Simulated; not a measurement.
# linear Tl chain: one bond drawn out, part 2 of 4

How fast does the current decay across a gap in a linear Tl chain?

DFT LDA, plane waves, PAW; relaxation of a chain's period (the session's first sound run).

So far. Step 2 (Relaxing the period): The cell's length comes to 2.911 Å with no moment.

## (3) The wire at its relaxed period

This step: DFT LDA, plane waves, PAW; channels and complex bands of a perfect chain.

At the relaxed period the Bloch states of the perfect chain are found at each energy: those that move forward count the open channels, and those that decay describe how a disturbance dies away inside the wire itself. An energy step of 0.035 eV is under the 0.039 eV that the program asks for its thermal average at 300 K.

File input.yaml:

```yaml
crystal:
  lattice:
    - [7.5, 0.0, 0.0]
    - [0.0, 7.5, 0.0]
    - [0.0, 0.0, 2.9110224209]
  atoms:
    - { symbol: Tl, position: [0.5, 0.5, 0.0] }
kpoints:
  mp_grid: { grid: [1, 1, 28] }
scf:
  occupations: { method: fermi_dirac, width: 0.05 }
hamiltonian:
  xc: lda
output:
  transmission:
    e_range: [-2, 2]
    de: 0.035
    kmesh: [1, 1]
    reduced_basis: true
    leads: [[0, 0]]
```

Launch:

```console
> dft run input.yaml --threads 4 --pin off --max-ram 8192MiB --backend cpu --events-out ev --progress --plain --runs-dir out
```

Numbers of over 12 decimals in the logs are rounded to 6 here.

The program printed:

```text
[...]
Crystal: 1 atoms, lattice volume = 163.745 Å³
Basis set: ecut = 420 eV, 3225 PW (Γ)
Bands: 11, of which v1, the nominal top of the filled ones, is band 7 counted from 1 (6 counted from 0)
Symmetry: 16 space group operations
[...]
k-points: 15 of 28
[...]
SCF iter   1: F=—  HF=-11145.166277 eV  |F-HF|=—  |Δ(HF+E_count)|=         —  Δρ=2.41e-3  dr2=1.32e-2  ethr=1.77e-3  ⟨swp⟩=5.6  Hψ=1037  notcnv=0
[...]
SCF iter   7: F=-11145.164373 eV  HF=-11145.164373 eV  |F-HF|=1.53e-9  |Δ(HF+E_count)|=   6.19e-8  Δρ=7.03e-7  dr2=8.16e-10  ethr=2.51e-10  ⟨swp⟩=1.0  Hψ=420  notcnv=0
SCF 1 converged in 7 iterations: F = -11145.164373 eV  dr2 = 8.16e-10
[...]
transmission: 4 of 24 steps passed
transmission: 8 of 24 steps passed
[...]
transmission: 24 of 24 steps passed
SCF converged after 7 iterations
Free energy (F): -11145.164373 eV
[...]
Internal energy: -11145.144570 eV  (E = F + TS)
E sigma→0 (E₀):  -11145.154472 eV
Entropy (-TS):   -0.019803 eV (-19.803 meV/atom)
Fermi energy:    -1.036315 eV
[...]
--- Band table (eV; the first three rows and the last of 15) ---
  k-point 0: bands = [... 3 lower, -12.4612, -12.4612, -8.7272, -1.2014, -1.2014, 1.3674, 2.8165, 4.4994]
  k-point 1: bands = [... 3 lower, -12.4710, -12.4710, -8.7076, -1.1719, -1.1719, 1.3892, 2.8384, 4.5203]
  k-point 2: bands = [... 3 lower, -12.4996, -12.4996, -8.6482, -1.0841, -1.0841, 1.4548, 2.9040, 4.5831]
  k-point 14: bands = [... 3 lower, -12.7849, -12.1768, -4.4317, -2.2335, 2.5479, 2.5479, 5.6949, 5.7069]
--- Transmission ---
  basis      : 497 plane waves across, 4 finite elements along
  points     : 1, standing for a mesh of 1 x 1
  filling    : by the input's occupations and mesh, since the crystals that have channels conduct as metals do. If one of these is a semiconductor, that mesh has misplaced its level
  energies   : 115 from -2.000000 to 1.990000 eV about the Fermi level, 0.035000 eV apart; the leads are filled to 0.000000 eV, and channels, transmission and decay are at -0.005000 eV
  crystal 0  : Tl1, at the sites [0, 0], period 2.9110 Å: whole cells are its period
    offset         : up to 0.0000 Å between an atom of the period and one for which it stands
    filled         : 7.2 meV under the level at which it is neutral
    channels       : 3.000000e0 a spin
    conductance    : 4.1277e14 S/m² at 300 K; may be off by some 0.0 % by where its bands' edges are placed, 0.0 % from the distance to neutral
```

Run time: 7.2 s. Hardware: 4 threads of Arm Neoverse V1, shared host; peak memory 0.45 GiB.

This step gave:

```yaml
energy_at_zero_smearing: -11145.1545 eV
channels_at_the_energy_nearest_the_fermi_level_one_spin: 3
conductance_of_the_lead_as_this_run_defines_it: 2.997 G₀
band_gap: 0 eV
```

Open channels of the lead, one spin against energy, zero at the Fermi level:

| energy (eV) | open channels of the lead, one spin |
| --- | --- |
| -1.300 | 0 |
| -1.195 | 1 |
| -1.090 | 1 |
| -0.985 | 1 |
| -0.915 | 1 |
| -0.810 | 1 |
| -0.705 | 1 |
| -0.600 | 1 |
| -0.495 | 1 |
| -0.390 | 1 |
| -0.285 | 1 |
| -0.215 | 1 |
| -0.110 | 3 |
| -0.005 | 3 |
| 0.100 | 3 |
| 0.205 | 3 |
| 0.310 | 3 |
| 0.415 | 3 |
| 0.485 | 3 |
| 0.590 | 3 |
| 0.695 | 3 |
| 0.800 | 3 |
| 0.905 | 3 |
| 1.010 | 3 |
| 1.115 | 3 |
| 1.185 | 3 |
| 1.290 | 3 |
| 1.395 | 3 |
| 1.500 | 3 |
| 1.605 | 3 |
| 1.710 | 3 |
| 1.815 | 3 |
| 1.885 | 3 |

The slowest values at each energy, most degenerate partners merged, listed up to 1.5 1/Å. Table of Im kz of the slowest decaying states by energy, zero at the Fermi level:

| energy (eV) | decay 1 (Å⁻¹) | decay 2 (Å⁻¹) | decay 3 (Å⁻¹) | decay 4 (Å⁻¹) |
| --- | --- | --- | --- | --- |
| -2.000 | 0.0946 | 0.574 | 1.10 | 1.26 |
| -1.790 | 0.0865 | 0.544 | 1.07 | 1.24 |
| -1.615 | 0.0760 | 0.517 | 1.05 | 1.22 |
| -1.405 | 0.0562 | 0.481 | 1.02 | 1.20 |
| -1.195 | 0.441 | 0.993 | 1.17 | 1.24 |
| -0.985 | 0.396 | 0.964 | 1.15 | 1.23 |
| -0.810 | 0.353 | 0.938 | 1.13 | 1.21 |
| -0.600 | 0.292 | 0.907 | 1.10 | 1.20 |
| -0.390 | 0.211 | 0.875 | 1.08 | 1.18 |
| -0.215 | 0.100 | 0.847 | 1.05 | 1.16 |
| -0.005 | 0.812 | 1.03 | 1.14 | 1.26 |
| 0.205 | 0.775 | 0.997 | 1.13 | 1.23 |
| 0.415 | 0.737 | 0.968 | 1.11 | 1.21 |
| 0.590 | 0.704 | 0.943 | 1.09 | 1.19 |
| 0.800 | 0.662 | 0.912 | 1.07 | 1.16 |
| 1.010 | 0.617 | 0.880 | 1.05 | 1.14 |
| 1.185 | 0.577 | 0.852 | 1.03 | 1.11 |
| 1.395 | 0.524 | 0.818 | 1.01 | 1.09 |
| 1.605 | 0.467 | 0.782 | 0.986 | 1.06 |
| 1.815 | 0.400 | 0.745 | 0.962 | 1.03 |

By hand: the program gives 4.1277 × 10^14 S/m² over the cell's cross-section of 56.25 Å² = 5.625 × 10^-19 m², so one cell conducts 2.322 × 10^-4 S. Divided by G0 = 2e²/h = 7.748 × 10^-5 S this is 3.00 G0, a resistance of 4.31 kΩ.

At the computed energy nearest the Fermi level there are 3 channels a spin, and the thermal average gives 3.00 G₀.

## (4) Transmission, stretch of the bond -0.2 Å

This step: DFT LDA, plane waves, PAW; transmission of a junction in a chain.

System of this step: linear Tl chain. The cell holds 12 atoms: 12 Tl. Its edges and angles: a = 7.500 Å, b = 7.500 Å, c = 34.732 Å, α = 90.0°, β = 90.0°, γ = 90.0°. Vacuum lies along a and b. The structure's axis is c.

The cell is now read as a scatterer between two semi-infinite leads, named by two sites one period apart. The scattering states in its self-consistent potential are matched to the leads' states at each energy. One point across is taken, as for a wire in vacuum.

File input.yaml:

```yaml
crystal:
  lattice:
    - [7.5, 0.0, 0.0]
    - [0.0, 7.5, 0.0]
    - [0.0, 0.0, 34.7322690513]
  atoms:
    - { symbol: Tl, position: [0.5, 0.5, 0.0] }
    - { symbol: Tl, position: [0.5, 0.5, 0.083813194] }
    - { symbol: Tl, position: [0.5, 0.5, 0.167626389] }
    - { symbol: Tl, position: [0.5, 0.5, 0.251439583] }
    - { symbol: Tl, position: [0.5, 0.5, 0.335252778] }
    - { symbol: Tl, position: [0.5, 0.5, 0.419065972] }
    - { symbol: Tl, position: [0.5, 0.5, 0.497120833] }
    - { symbol: Tl, position: [0.5, 0.5, 0.580934028] }
    - { symbol: Tl, position: [0.5, 0.5, 0.664747222] }
    - { symbol: Tl, position: [0.5, 0.5, 0.748560417] }
    - { symbol: Tl, position: [0.5, 0.5, 0.832373611] }
    - { symbol: Tl, position: [0.5, 0.5, 0.916186806] }
kpoints:
  mp_grid: { grid: [1, 1, 4] }
scf:
  occupations: { method: fermi_dirac, width: 0.05 }
hamiltonian:
  xc: lda
output:
  transmission:
    e_range: [-2, 2]
    de: 0.035
    kmesh: [1, 1]
    reduced_basis: true
    leads: [[11, 0]]
  dos: { projected: true, e_range: [-4, 3] }
  write_potential: true
  write_density: true
  volumetric_format: npy
```

The program printed:

```text
[...]
Crystal: 12 atoms, lattice volume = 1953.690 Å³
Basis set: ecut = 420 eV, 38285 PW (Γ)
Bands: 94, of which v1, the nominal top of the filled ones, is band 78 counted from 1 (77 counted from 0)
Symmetry: 16 space group operations
[...]
k-points: 3 of 4
[...]
SCF iter   1: F=—  HF=-133741.900765 eV  |F-HF|=—  |Δ(HF+E_count)|=         —  Δρ=2.27e-3  dr2=1.50e-1  ethr=1.77e-3  ⟨swp⟩=5.0  Hψ=906  notcnv=0  defer=1
[...]
SCF iter   9: F=-133741.913108 eV  HF=-133741.913108 eV  |F-HF|=4.21e-8  |Δ(HF+E_count)|=   4.58e-8  Δρ=8.75e-7  dr2=5.58e-8  ethr=6.41e-11  ⟨swp⟩=9.7  Hψ=667  notcnv=0
SCF 1 converged in 9 iterations: F = -133741.913108 eV  dr2 = 5.58e-8
[...]
transmission: 44 of 264 steps passed
transmission: 88 of 264 steps passed
[...]
transmission: 264 of 264 steps passed
SCF converged after 9 iterations
Free energy (F): -133741.913108 eV
[...]
Internal energy: -133741.689586 eV  (E = F + TS)
E sigma→0 (E₀):  -133741.801347 eV
Entropy (-TS):   -0.223522 eV (-18.627 meV/atom)
Fermi energy:    -1.060502 eV
[...]
--- Band table (eV) ---
  k-point 0: bands = [... 74 lower, -1.2524, -1.0948, -1.0948, -1.0846, -1.0846, -0.9611, -0.9253, -0.6386, ... 12 higher]
  k-point 1: bands = [... 74 lower, -1.2424, -1.2424, -1.1601, -1.1601, -1.0000, -1.0000, -0.7644, -0.7644, ... 12 higher]
  k-point 2: bands = [... 74 lower, -1.2174, -1.2174, -1.2051, -1.2051, -0.9023, -0.9023, -0.8799, -0.8799, ... 12 higher]
--- Transmission ---
  basis      : 497 plane waves across, 44 finite elements along
  points     : 1, standing for a mesh of 1 x 1
[...]
crystal 0  : Tl1, at the sites [11, 0], period 2.9110 Å, over 34.93 Å; its Hamiltonian steps by up to 0.3 meV
[...]
filled         : 13.8 meV over the level at which it is neutral
    channels       : 3.000000e0 a spin
[...]
junction   : crystal 0 to crystal 0, -1.46 to 30.37 Å
    transmission   : 2.976493e0 a spin
    error estimate : 2.106128e-3 a spin from the reduction of the transverse basis, at the most 3.024741e-3 at -0.180000 eV
    conductance    : 4.0938e14 S/m² at 300 K (4.0929e14 on every other energy)
    error estimate : 0.0 % from the energy spacing and 0.0 % from band edges of the leads and from resonances (wavevectors taken as independent; lower de), 0.1 % from the reduction of the transverse basis, 0.0 % from the steps of its leads' Hamiltonians or their offsets (lay more layers), 0.0 % from the distance to neutral
    resistance     : 2.2102e-5 Ω µm² beyond half of each lead's own
```

It took 34 s on 4 threads; peak memory 2.7 GiB.

This step gave:

```
energy at zero smearing                                      : -133741.8013 eV
transmission at the energy nearest the Fermi level, one spin : 2.976
step of the lead's Hamiltonian                               : 0.3 meV
conductance of the lead as this run defines it               : 2.998 G₀
conductance of the junction                                  : 2.972 G₀
```

Table of transmission, one spin by energy, zero at the Fermi level:

energy (eV), transmission, one spin and a bar:
```
   -2.000       0.00 
   -1.895       0.00 
   -1.790       0.00 
   -1.685       0.00 
   -1.615       0.00 
   -1.510       0.00 
   -1.405       0.00 
   -1.300       0.00 
   -1.195       1.00 ##########
   -1.090       1.00 ##########
   -0.985       1.00 ##########
   -0.915       1.00 ##########
   -0.810       1.00 ##########
   -0.705       1.00 ##########
   -0.600       1.00 ##########
   -0.495       1.00 ##########
   -0.390       1.00 ##########
   -0.285       1.00 ##########
   -0.215       1.00 ##########
   -0.110       2.96 ##############################
   -0.005       2.98 ##############################
    0.100       2.96 ##############################
    0.205       2.95 ##############################
    0.310       2.93 ##############################
    0.415       2.92 #############################
    0.485       2.92 #############################
    0.590       2.92 #############################
    0.695       2.92 #############################
    0.800       2.92 #############################
    0.905       2.93 ##############################
    1.010       2.93 ##############################
    1.115       2.93 ##############################
    1.185       2.93 ##############################
    1.290       2.94 ##############################
    1.395       2.94 ##############################
    1.500       2.94 ##############################
    1.605       2.94 ##############################
    1.710       2.94 ##############################
    1.815       2.94 ##############################
    1.885       2.94 ##############################
```

Table of open channels of the lead, one spin by energy, zero at the Fermi level:

| energy (eV) | open channels of the lead, one spin |
| --- | --- |
| -1.405 | 0 |
| -1.195 | 1 |
| -0.985 | 1 |
| -0.810 | 1 |
| -0.600 | 1 |
| -0.390 | 1 |
| -0.215 | 1 |
| -0.005 | 3 |
| 0.205 | 3 |
| 0.415 | 3 |
| 0.590 | 3 |
| 0.800 | 3 |
| 1.010 | 3 |
| 1.185 | 3 |
| 1.395 | 3 |
| 1.605 | 3 |
| 1.815 | 3 |

Projected DOS an atom over height of the atomic layer and energy from the Fermi level. Layers: Tl Tl Tl Tl Tl Tl Tl Tl Tl Tl Tl Tl (hydrogen named only where alone); broadened by a Gaussian of 0.15 eV, since few k-points sample the long cell.

Ten even steps from '0' (0.00 states/eV) to '9' (2.20 states/eV), each cell a mean:
```
343433434344
453533535444
443433434444
645544554655
556555565566
898788789888
999899899999
333344333333
111100111111
111111111111
111111111111
000000000000
000000000000
000000000000
000000000000
000000000000
000000000000
000000000000
000000000000
111122111111
111111111111
110000001111
```
Columns: height of the atomic layer (Å) from 2.91 to 34.7; rows upwards: energy from the Fermi level (eV) from -3.98 to 1.47.

By hand: the program gives 4.0938 × 10^14 S/m² over the cell's cross-section of 56.25 Å² = 5.625 × 10^-19 m², so one cell conducts 2.303 × 10^-4 S. Divided by G0 = 2e²/h = 7.748 × 10^-5 S this is 2.97 G0, a resistance of 4.34 kΩ.

The conductance is 2.97 G₀, with 3 channels a spin open in the lead. The lead's Hamiltonian steps by 0.3 meV, which the program lets pass, though it counts in the error estimate.

## (5) Transmission, stretch of the bond 0.3 Å

The bond is now opened by 0.3 Å, the other bonds kept.

The cell differs from the one that the last finished run ended in (c 34.732 → 35.232 Å).

input.yaml, the sections that differ from step 4:

```yaml
crystal:
  lattice:
    - [7.5, 0.0, 0.0]
    - [0.0, 7.5, 0.0]
    - [0.0, 0.0, 35.2322690513]
  atoms:
    - { symbol: Tl, position: [0.5, 0.5, 0.0] }
    - { symbol: Tl, position: [0.5, 0.5, 0.082623757] }
    - { symbol: Tl, position: [0.5, 0.5, 0.165247513] }
    - { symbol: Tl, position: [0.5, 0.5, 0.24787127] }
    - { symbol: Tl, position: [0.5, 0.5, 0.330495026] }
    - { symbol: Tl, position: [0.5, 0.5, 0.413118783] }
    - { symbol: Tl, position: [0.5, 0.5, 0.504257461] }
    - { symbol: Tl, position: [0.5, 0.5, 0.586881217] }
    - { symbol: Tl, position: [0.5, 0.5, 0.669504974] }
    - { symbol: Tl, position: [0.5, 0.5, 0.75212873] }
    - { symbol: Tl, position: [0.5, 0.5, 0.834752487] }
    - { symbol: Tl, position: [0.5, 0.5, 0.917376243] }
# kpoints, scf, hamiltonian, output: as in step 4
```

The program printed:

```text
[...]
Crystal: 12 atoms, lattice volume = 1981.815 Å³
Basis set: ecut = 420 eV, 38773 PW (Γ)
Bands: 94, of which v1, the nominal top of the filled ones, is band 78 counted from 1 (77 counted from 0)
Symmetry: 16 space group operations
[...]
k-points: 3 of 4
[...]
SCF iter   1: F=—  HF=-133741.866060 eV  |F-HF|=—  |Δ(HF+E_count)|=         —  Δρ=2.31e-3  dr2=2.54e-1  ethr=1.77e-3  ⟨swp⟩=5.0  Hψ=890  notcnv=0
[...]
SCF iter  10: F=-133741.870463 eV  HF=-133741.870463 eV  |F-HF|=3.06e-8  |Δ(HF+E_count)|=   2.49e-8  Δρ=8.73e-7  dr2=3.92e-8  ethr=6.41e-11  ⟨swp⟩=9.7  Hψ=681  notcnv=0
SCF 1 converged in 10 iterations: F = -133741.870463 eV  dr2 = 3.92e-8
[...]
transmission: 44 of 264 steps passed
transmission: 88 of 264 steps passed
[...]
transmission: 264 of 264 steps passed
SCF converged after 10 iterations
Free energy (F): -133741.870463 eV
[...]
Internal energy: -133741.614231 eV  (E = F + TS)
E sigma→0 (E₀):  -133741.742347 eV
Entropy (-TS):   -0.256233 eV (-21.353 meV/atom)
Fermi energy:    -1.047109 eV
[...]
--- Band table (eV) ---
  k-point 0: bands = [... 74 lower, -1.2197, -1.0709, -1.0709, -1.0591, -1.0569, -1.0569, -0.9957, -0.6414, ... 12 higher]
  k-point 1: bands = [... 74 lower, -1.2102, -1.2102, -1.1310, -1.1310, -0.9785, -0.9785, -0.7529, -0.7529, ... 12 higher]
  k-point 2: bands = [... 74 lower, -1.1883, -1.1883, -1.1720, -1.1720, -0.8907, -0.8907, -0.8572, -0.8572, ... 12 higher]
--- Transmission ---
  basis      : 497 plane waves across, 44 finite elements along
  points     : 1, standing for a mesh of 1 x 1
[...]
filled         : 14.6 meV over the level at which it is neutral
    channels       : 3.000000e0 a spin
[...]
junction   : crystal 0 to crystal 0, -1.46 to 30.87 Å
    transmission   : 2.947635e0 a spin
[...]
conductance    : 4.0451e14 S/m² at 300 K (4.0435e14 on every other energy)
[...]
resistance     : 5.1468e-5 Ω µm² beyond half of each lead's own
```

Elapsed: 39 s, on 4 threads; peak memory 2.8 GiB; 2.3 min of CPU time.

This step gave:

```
energy at zero smearing                                      : -133741.7423 eV
transmission at the energy nearest the Fermi level, one spin : 2.948
step of the lead's Hamiltonian                               : 4.2 meV
conductance of the junction                                  : 2.937 G₀
```

Transmission, one spin against energy, zero at the Fermi level:

| energy (eV) | transmission, one spin |
| --- | --- |
| -2.000 | 0 |
| -1.790 | 0 |
| -1.615 | 0 |
| -1.405 | 0 |
| -1.195 | 0.955 |
| -0.985 | 0.986 |
| -0.810 | 0.990 |
| -0.600 | 0.991 |
| -0.390 | 0.991 |
| -0.215 | 0.991 |
| -0.040 | 2.95 |
| -0.005 | 2.95 |
| 0.205 | 2.87 |
| 0.415 | 2.81 |
| 0.590 | 2.81 |
| 0.800 | 2.82 |
| 1.010 | 2.83 |
| 1.185 | 2.84 |
| 1.395 | 2.85 |
| 1.605 | 2.85 |
| 1.815 | 2.84 |

Projected DOS an atom over height of the atomic layer and energy from the Fermi level. Layers: Tl Tl Tl Tl Tl Tl Tl Tl Tl Tl Tl Tl (hydrogen named only where alone); broadened by a Gaussian of 0.15 eV, since few k-points sample the long cell.

Ten even steps from '_' (0.00 states/eV) to '@' (2.25 states/eV), each cell a mean:
```
--==--==::====::==--==--
====--++--++++--++--====
====--++--++++--++--====
++==**====****====**==++
++****==********==****++
%%%%##%%@@@@@@@@%%##%%%%
@@@@@@@@@@%%%%@@@@@@@@@@
----------::::----------
______............______
........................
........................
________________________
________________________
________________________
________________________
________________________
________________________
________________________
________________________
________________________
::::................::::
........________........
```
Columns: height of the atomic layer (Å) from 8.8e-9 to 32.3 (not evenly spaced); rows upwards: energy from the Fermi level (eV) from -3.98 to 1.47.

The conductance is 2.94 G₀, with 3 channels a spin open in the lead. The conductance is 0.99 times that of the last run that gave one. The lead's Hamiltonian steps by 4.2 meV, which the program lets pass, though it counts in the error estimate.

[end of part 2 of 4]

[Logs are printed without paths, hosts, clocks, repeated set-up lines and the standing remarks that a program may print on its own settings, such as how far it seeks lower states.]

[Hosts, paths, dates, database ids (printed as entryN), source tags and the programs' standing remarks are cut or masked in the printed files.]
